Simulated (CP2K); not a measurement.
**Near-edge X-ray absorption of fluoride tetrahydrate by TDDFT**

Aim: the absorption lines of gas-phase fluoride tetrahydrate (F K edge), atom by atom, and how they depend on functional, basis and the core-level correction.

Method: linear-response TDDFT with core-valence separation, all-electron GAPW, in CP2K 2026.2.

### Step 1. Starting point

Bond lengths: O2–H6 0.979 Å, O2–H7 0.997 Å, O3–H8 0.998 Å, O3–H9 0.972 Å, O4–H10 0.979 Å, O4–H11 0.997 Å, O5–H12 0.979 Å, O5–H13 0.997 Å. Angles: H6–O2–H7 96.9°, H8–O3–H9 94.7°, H10–O4–H11 96.9°, H12–O5–H13 96.9°.

### Step 2. Geometry

The start structure is a rough guess, built from the bonding pattern.

Input file run.inp:

```
&GLOBAL
  PROJECT mol
  RUN_TYPE GEO_OPT
  PRINT_LEVEL LOW
  PREFERRED_DIAG_LIBRARY SCALAPACK
&END GLOBAL
&MOTION
  &GEO_OPT
    OPTIMIZER BFGS
    MAX_ITER 160
    MAX_FORCE 1.0E-3
    RMS_FORCE 6.0E-4
    MAX_DR 2.0E-2
    RMS_DR 1.0E-2
  &END GEO_OPT
&END MOTION
&FORCE_EVAL
  &DFT
    BASIS_SET_FILE_NAME BASIS_MOLOPT_UZH
    POTENTIAL_FILE_NAME POTENTIAL_UZH
    CHARGE -1
    &MGRID
      CUTOFF 320
      REL_CUTOFF 40
    &END MGRID
    &POISSON
      PERIODIC NONE
      PSOLVER WAVELET
    &END POISSON
    &SCF
      EPS_SCF 1.0E-6
      MAX_SCF 60
    &END SCF
    &XC
      &XC_FUNCTIONAL PBE
      &END XC_FUNCTIONAL
    &END XC
  &END DFT
  &SUBSYS
    &CELL
      ABC 12 12 12
      PERIODIC NONE
    &END CELL
    &TOPOLOGY
      &CENTER_COORDINATES
      &END CENTER_COORDINATES
    &END TOPOLOGY
    &COORD
      F     0.690800   -0.244200   -0.374900
      O    -1.739300    0.809300   -1.145100
      O     3.160900   -1.060100   -1.184200
      O    -1.506800   -1.148400    1.021100
      O    -0.428700    1.551700    1.389700
      H    -1.521100    1.465600   -0.452600
      H    -0.844000    0.372300   -1.183400
      H     2.199800   -0.796800   -1.238300
      H     3.223500   -0.936000   -0.222300
      H    -1.988700   -0.757100    0.263700
      H    -0.594500   -1.094900    0.622600
      H    -0.870300    0.742600    1.720100
      H     0.218500    1.096000    0.783500
    &END COORD
    &KIND F
      BASIS_SET TZV2P-MOLOPT-PBE-GTH-q7
      POTENTIAL GTH-PBE-q7
    &END KIND
    &KIND O
      BASIS_SET TZV2P-MOLOPT-PBE-GTH-q6
      POTENTIAL GTH-PBE-q6
    &END KIND
    &KIND H
      BASIS_SET TZV2P-MOLOPT-PBE-GTH-q1
      POTENTIAL GTH-PBE-q1
    &END KIND
  &END SUBSYS
&END FORCE_EVAL
```

Started as:

```sh
$ OMP_NUM_THREADS=2 cp2k.psmp -i run.inp -o run.out
```

Numbers of over 12 decimals in the logs are rounded to 6 here.

The program printed:

```text
 [... set-up and first SCF ...]
    14 DIIS/Diag.  0.17E-05    1.4     0.00000068       -93.2605414295 -2.23E-11
  *** SCF run converged in    14 steps ***
  Electronic density on regular grids:        -40.0000012501       -0.0000012501
  Core density on regular grids:               38.9999999989       -0.0000000011
  Total charge density on r-space grids:       -1.0000012513
  Total charge density g-space grids:          -1.0000012513
  Overlap energy of the core charge distribution:               1.00543e-07
[...]
Total charge density on r-space grids:       -0.9999982858
  Total charge density g-space grids:          -0.9999982858
  Overlap energy of the core charge distribution:               9.75482e-08
  Self energy of the core charge distribution:               -241.770374
  Core Hamiltonian energy:                                     69.824524
  Hartree energy:                                             100.493859
  Exchange-correlation energy:                                -21.816522
  Total energy:                                               -93.268512
 ENERGY| Total FORCE_EVAL ( QS ) energy [hartree]            -93.268512
```

Wall time 6.1 min (2 threads of Arm Neoverse V2, shared host); peak memory 0.99 GiB; 9.3 min of CPU time.

The optimisation converged. Bond lengths (Å): O–H 0.970 to 1.009.

### Step 3. F K edge, PBEh(45%), aug-cc-pVDZ

These atoms are excited: F1 (takes 4 H bonds).

Input file run.inp:

```
&GLOBAL
  PROJECT mol
  RUN_TYPE ENERGY
  PRINT_LEVEL LOW
  PREFERRED_DIAG_LIBRARY SCALAPACK
&END GLOBAL
&FORCE_EVAL
  &DFT
    BASIS_SET_FILE_NAME EMSL_BASIS_SETS
    POTENTIAL_FILE_NAME POTENTIAL
    AUTO_BASIS RI_XAS MEDIUM
    CHARGE -1
    &MGRID
      CUTOFF 300
      REL_CUTOFF 50
      NGRIDS 5
    &END MGRID
    &QS
      METHOD GAPW
    &END QS
    &POISSON
      PERIODIC NONE
      PSOLVER WAVELET
    &END POISSON
    &SCF
      SCF_GUESS ATOMIC
      EPS_SCF 1.0E-07
      MAX_SCF 60
    &END SCF
    &XC
      &XC_FUNCTIONAL
        &HYB_GGA_XC_PBEH
          _BETA 0.45
        &END HYB_GGA_XC_PBEH
      &END XC_FUNCTIONAL
      &HF
        FRACTION 0.45
        &MEMORY
          MAX_MEMORY 4800
        &END MEMORY
      &END HF
    &END XC
    &XAS_TDP
      &DONOR_STATES
        DEFINE_EXCITED BY_INDEX
        ATOM_LIST 1
        STATE_TYPES 1s
        N_SEARCH 5
        LOCALIZE
      &END DONOR_STATES
      TAMM_DANCOFF T
      N_EXCITED 24
      GRID F 150 200
      &KERNEL
        RI_REGION 3
        &XC_FUNCTIONAL
          &HYB_GGA_XC_PBEH
            _BETA 0.45
          &END HYB_GGA_XC_PBEH
        &END XC_FUNCTIONAL
        &EXACT_EXCHANGE
          FRACTION 0.45
        &END EXACT_EXCHANGE
      &END KERNEL
    &END XAS_TDP
    &LOCALIZE
    &END LOCALIZE
  &END DFT
  &SUBSYS
    &CELL
      ABC 14 14 14
      PERIODIC NONE
    &END CELL
    &TOPOLOGY
      &CENTER_COORDINATES
      &END CENTER_COORDINATES
    &END TOPOLOGY
    &COORD
      F     0.649154   -0.201890   -0.444985
      O    -1.750140    0.777322   -1.160978
      O     3.044932   -1.089481   -1.155695
      O    -1.480914   -1.182418    0.977591
      O    -0.325274    1.576051    1.332037
      H    -1.642368    1.438405   -0.447829
      H    -0.838783    0.364896   -1.130731
      H     2.117418   -0.754557   -0.941200
      H     3.474631   -1.068866   -0.286190
      H    -2.024071   -0.701142    0.318159
      H    -0.587551   -1.057170    0.556328
      H    -0.862406    0.846828    1.702020
      H     0.225372    1.052021    0.681473
    &END COORD
    &KIND F
      BASIS_SET aug-cc-pVDZ
      POTENTIAL ALL
    &END KIND
    &KIND O
      BASIS_SET aug-cc-pVDZ
      POTENTIAL ALL
    &END KIND
    &KIND H
      BASIS_SET aug-cc-pVDZ
      POTENTIAL ALL
    &END KIND
  &END SUBSYS
&END FORCE_EVAL
```

The program printed:

```text
[banner, memory and clock lines left out]
 [... set-up lines ...]
 [... banner ...]
 TOTAL NUMBERS AND MAXIMUM NUMBERS
  Total number of            - Atomic kinds:                                   3
                             - Atoms:                                         13
                             - Shell sets:                                    80
                             - Shells:                                        85
                             - Primitive Cartesian functions:                141
                             - Cartesian basis functions:                    197
                             - Spherical basis functions:                    187
  Maximum angular momentum of the orbital basis functions:                     2
 SCF PARAMETERS         Density guess:                                    ATOMIC
                        max_scf:                                              60
                        max_scf_history:                                       0
                        max_diis:                                              4
                        eps_scf:                                        1.00E-07
                        eps_scf_history:                                0.00E+00
                        eps_diis:                                       1.00E-01
                        eps_eigval:                                     1.00E-05
                        level_shift [a.u.]:                             0.000000
                        Mixing method:                           DIRECT_P_MIXING
                        No outer SCF
 Extrapolation method: initial_guess
 Number of electrons:                                                         50
 Number of occupied orbitals:                                                 25
 Number of molecular orbitals:                                                25
 Number of orbital functions:                                                187
 Number of independent orbital functions:                                    187
 SCF WAVEFUNCTION OPTIMIZATION
  Step     Update method      Time    Convergence         Total energy    Change
     1 P_Mix/Diag. 0.40E+00   11.4     0.37940347      -409.7373175465 -4.10E+02
     2 P_Mix/Diag. 0.40E+00    3.4     0.23347558      -407.8579687980  1.88E+00
     3 P_Mix/Diag. 0.40E+00    3.3     0.14513000      -406.8044189256  1.05E+00
     4 P_Mix/Diag. 0.40E+00    3.2     0.09011781      -406.2009581378  6.03E-01
     5 DIIS/Diag.  0.49E-02    3.2     0.05908627      -405.8496942601  3.51E-01
     6 DIIS/Diag.  0.18E-02    3.3     0.00167161      -405.3391981702  5.10E-01
     7 DIIS/Diag.  0.60E-03    3.2     0.00038079      -405.3392106484 -1.25E-05
     8 DIIS/Diag.  0.47E-03    3.2     0.00017422      -405.3392109306 -2.82E-07
     9 DIIS/Diag.  0.14E-03    3.3     0.00014848      -405.3392112519 -3.21E-07
    10 DIIS/Diag.  0.16E-04    3.3     0.00000726      -405.3392114013 -1.49E-07
    11 DIIS/Diag.  0.59E-05    3.3     0.00000199      -405.3392114017 -3.40E-10
    12 DIIS/Diag.  0.41E-05    3.3     0.00000164      -405.3392114017 -2.84E-11
    13 DIIS/Diag.  0.29E-05    3.2     0.00000064      -405.3392114017 -2.27E-12
    14 DIIS/Diag.  0.18E-06    3.2     0.00000008      -405.3392114017 -2.27E-12
  *** SCF run converged in    14 steps ***
  Electronic density on regular grids:        -39.4483432111       10.5516567889
  Core density on regular grids:               49.0000000000       -0.0000000000
  Hard and soft densities (Lebedev):         -160.8655521011     -150.3138941919
  Total Rho_soft + Rho1_hard - Rho1_soft      -50.0000011203
  Total charge density (r-space):              -1.0000011203
  Total Rho_soft + Rho0_soft (g-space):        -1.0000013115
  Overlap energy of the core charge distribution:               1.63777e-07
  Self energy of the core charge distribution:               -407.487662
  Core Hamiltonian energy:                                    -26.474423
  Hartree energy:                                             108.189351
  Exchange-correlation energy:                                -12.329060
  Hartree-Fock Exchange energy:                               -20.674080
  GAPW| Exc from hard and soft atomic rho1:                   -14.591896
  GAPW| local Eh = 1 center integrals:                        -31.971441
  Total energy:                                              -405.339211
  !===========================================================================!
  !                              XAS TDP                                      !
  !    Starting TDDFPT driven X-rays absorption spectroscopy calculations     !
  !===========================================================================!
  # Create and initialize the XAS_TDP environment
 LOCALIZE| The spread relative to a set of orbitals is computed
 LOCALIZE| Orbitals to be localized: Those with index between          1 and        5
 LOCALIZE| Spread defined by the Berry phase operator
 LOCALIZE| Optimal unitary transformation generated by Jacobi algorithm
  XAS_TDP| Reference calculation: Restricted Closed-Shell Kohn-Sham
  XAS_TDP| Tamm-Dancoff Approximation (TDA): On
  XAS_TDP| Transition Dipole Representation: VELOCITY
  XAS_TDP| EPS_PGF_XAS: 1.0E-05 (= EPS_PGF_ORB)
  XAS_TDP| EPS_FILTER: 1.0E-10
  XAS_TDP| Radial Grid(s) Info: Kind,  na,  nr
                                   F, 150, 200
  XAS_TDP| RI Region's Radius:  3.00 Ang
  XAS_TDP| XC Kernel Functional(s) used for the kernel:
 [... set-up lines ...]
  XAS_TDP| Exact Exchange Kernel: Yes
  EXACT_EXCHANGE| Scale: 0.450
  EXACT_EXCHANGE| Potential : Coulomb
  EXACT_EXCHANGE| EPS_SCREENING: 1.0E-08
  XAS_TDP| Overlap matrix occupation:  1.00
  # Localizing core orbitals for better identification
    Spread Functional     sum_in -w_i ln(|z_in|^2)    sum_in w_i(1-|z_in|^2)
                          sum_in w_i(1-|z_in|^2)/n
    Initial Spread (Berry) :                 0.2562534446        0.2561289727
                                             0.0512257945
    Localization by iterative Jacobi rotation
    Localization  for spin   1 converged in      2 iterations
    Spread Functional     sum_in -w_i ln(|z_in|^2)    sum_in w_i(1-|z_in|^2)
                          sum_in w_i(1-|z_in|^2)/n
    Total Spread (Berry) :                   0.2557102969        0.2555863727
                                             0.0511172745
  # Diagonalize localized MOs wrt the KS matrix in the subspace of each excited
    atom for better donor state identification.
  # Assign the relevant subset of the    5  lowest energy MOs to excited atoms
                    Associated    Associated        Distance to   MO spread (Ang^2)
  Spin  MO index    atom index     atom kind    MO center (Ang)   -w_i ln(|z_ij|^2)
     1         1             1             F          1.827E-06           1.170E-02
  # Integrating the xc kernel on the atomic grids ...
      Excited atom, natoms in RI_REGION:
                 1                   13
  # Computing the RI 3-center Coulomb integrals ...
  # Computing the RI 3-center Exchange integrals for batch    1(/   1) of 1 atoms of kind: F
  # Start of calculations for donor state of type 1s for atom   1 of kind F
    The following localized MO(s) have been associated with the donor state(s)
    based on the overlap with the components of a minimal STO basis:
                                             Spin   MO index     overlap(sum)
                                                1          1          0.99935
    The next best overlap for spin 1 is 0.00000 for MO with index    1
    Mulliken population analysis retricted to the associated MO(s) yields:
                                                  Spin  MO index     charge
                                                     1         1      1.000
    Calculations done:
    First singlet XAS excitation energy (eV):                679.714998
  !===========================================================================!
  !     End of TDDFPT driven X-rays absorption spectroscopy calculations      !
  !===========================================================================!
 ENERGY| Total FORCE_EVAL ( QS ) energy [hartree]           -405.339211
```

It took 60 s on 2 threads; peak memory 2.1 GiB.

187 basis functions. The leading line of an atom is its first one with 35 % of the strongest within 2.5 eV of its lowest line over the strength cut. The first lines with a strength over 0.0015, states within 0.01 eV together:

```tsv
atom	energy (eV)	states	strength, one atom
F1 (takes 4 H bonds)	680.75	1	0.0024
	680.80	1	0.0028
	683.45	1	0.0048
	683.55	1	0.0048
	683.85	1	0.0060
	684.39	1	0.0049
	684.56	1	0.0033
```

On this uncorrected scale the thresholds (GW2X ionisation energy less its shift, from the run below) lie at F1 678.2 eV; lines above them are discretised continuum.

Broadened with Gaussians of full width 0.5 eV, alike atoms added (oscillator strength per eV; rows of zeros left out):

```tsv
E (eV)	sum
680.00	0.001
680.25	0.003
680.50	0.006
680.75	0.010
681.00	0.006
681.25	0.003
681.50	0.003
681.75	0.003
682.00	0.002
683.00	0.002
683.25	0.010
683.50	0.021
683.75	0.019
684.00	0.012
684.25	0.012
684.50	0.019
684.75	0.019
685.00	0.012
685.25	0.015
685.50	0.025
685.75	0.024
686.00	0.014
```

### Step 4. GW2X correction, F K edge

Changed: GW2X switched on. The orbitals of the earlier run with this functional and basis are copied in, so most of the SCF is skipped.

run.inp: that of step 3 with these lines changed.

```diff
@@ -25,3 +25,3 @@
     &SCF
-      SCF_GUESS ATOMIC
+      SCF_GUESS RESTART
       EPS_SCF 1.0E-07
@@ -64,2 +64,4 @@
       &END KERNEL
+      &GW2X
+      &END GW2X
     &END XAS_TDP
```

The program printed:

```text
 [... SCF ...]
 Total energy:                                              -405.339211
 [...]
  # Start of calculations for donor state of type 1s for atom   1 of kind F
    The following localized MO(s) have been associated with the donor state(s)
    based on the overlap with the components of a minimal STO basis:
                                             Spin   MO index     overlap(sum)
                                                1          1          0.99935
    The next best overlap for spin 1 is 0.00000 for MO with index    1
    Mulliken population analysis retricted to the associated MO(s) yields:
                                                  Spin  MO index     charge
                                                     1         1      1.000
    - GW2X correction for donor MO with spin  1 and MO index    1:
                             iteration                convergence (eV)
                                     1                       19.211621
                                     2                        5.692854
                                     3                        0.168044
                                     4                        0.000118
      Final GW2X shift for this donor MO (eV):   5.210365
    Calculations done:
    First singlet XAS excitation energy (eV):                684.925368
    Ionization potentials for XPS (GW2X):                    683.396627
  !===========================================================================!
  !     End of TDDFPT driven X-rays absorption spectroscopy calculations      !
  !===========================================================================!
 ENERGY| Total FORCE_EVAL ( QS ) energy [hartree]           -403.686579
```

The job ended after 20 s (2 threads; peak memory 2.1 GiB).

The closing ENERGY line (-403.687 Ha) differs from the SCF total energy (-405.339 Ha); it is printed after the GW2X step and isn't used here.

Against PBEh(45%) in aug-cc-pVDZ, the leading line moves by +5.21 eV, to 685.96 eV.

```tsv
atom	GW2X shift (eV)	core ionisation energy (eV)	leading line (eV)	term value (eV)
F1	5.21	683.40	685.96	-2.56
```

### Step 5. Another basis, F K edge

Changed: basis from aug-cc-pVDZ to 6-31G*.

run.inp: that of step 3 with these lines changed.

```diff
@@ -93,3 +93,3 @@
     &KIND F
-      BASIS_SET aug-cc-pVDZ
+      BASIS_SET 6-31G*
       POTENTIAL ALL
@@ -97,3 +97,3 @@
     &KIND O
-      BASIS_SET aug-cc-pVDZ
+      BASIS_SET 6-31G*
       POTENTIAL ALL
@@ -101,3 +101,3 @@
     &KIND H
-      BASIS_SET aug-cc-pVDZ
+      BASIS_SET 6-31G*
       POTENTIAL ALL
```

The program printed:

```text
 [... SCF ...]
 Total energy:                                              -405.184284
 [...]
  # Start of calculations for donor state of type 1s for atom   1 of kind F
    The following localized MO(s) have been associated with the donor state(s)
    based on the overlap with the components of a minimal STO basis:
                                             Spin   MO index     overlap(sum)
                                                1          1          0.99941
    The next best overlap for spin 1 is 0.00000 for MO with index    1
    Mulliken population analysis retricted to the associated MO(s) yields:
                                                  Spin  MO index     charge
                                                     1         1      1.000
    Calculations done:
    First singlet XAS excitation energy (eV):                681.688173
  !===========================================================================!
  !     End of TDDFPT driven X-rays absorption spectroscopy calculations      !
  !===========================================================================!
 ENERGY| Total FORCE_EVAL ( QS ) energy [hartree]           -405.184284
```

Elapsed: 33 s, on 2 threads; peak memory 1.5 GiB.

For F1 the rule picks another line of the list in the two runs, so no shift is given.

```tsv
atom	energy (eV)	states	strength, one atom
F1 (takes 4 H bonds)	681.69	1	0.0016
	682.59	1	0.0070
	684.04	1	0.0100
	684.07	1	0.0105
```

### Step 6. The F K edge level by level

```tsv
level	exact exchange (%)	F1 (eV)
PBEh(45%)	45	680.75
PBEh(45%) + GW2X	45	685.96
```

Leading lines.

### Step 7. What came out

- F 1s ionisation energy, PBEh(45%) + GW2X: F1 683.40 eV
- F K edge, leading lines, PBEh(45%) + GW2X: F1 685.96 eV

What this shows: Lines are vertical, at one geometry, with no vibrational structure. GW2X ionisation energies and lines can be off by 1 to 2 eV either way, and a good line position may hide errors that cancel. These values hold no scalar relativity, about 0.7 eV for F 1s. Rydberg lines, and the discretised continuum above threshold, depend on the basis and the box. This is one low-energy arrangement of the cluster, relaxed without a dispersion correction; others exist. The ion (charge -1) is isolated, with no counter-ion or solvent. In an isolated anion many lines lie above the ionisation threshold and are held only by the finite basis.

[Banner, clock and machine lines of the logs are left out without a mark of their own.]

[Logs are printed without paths, hosts, clocks, repeated set-up lines and the standing remarks that a program may print on its own settings, such as how far it seeks lower states.]

[Hosts, paths, dates, database ids (printed as entryN), source tags and the programs' standing remarks are cut or masked in the printed files.]
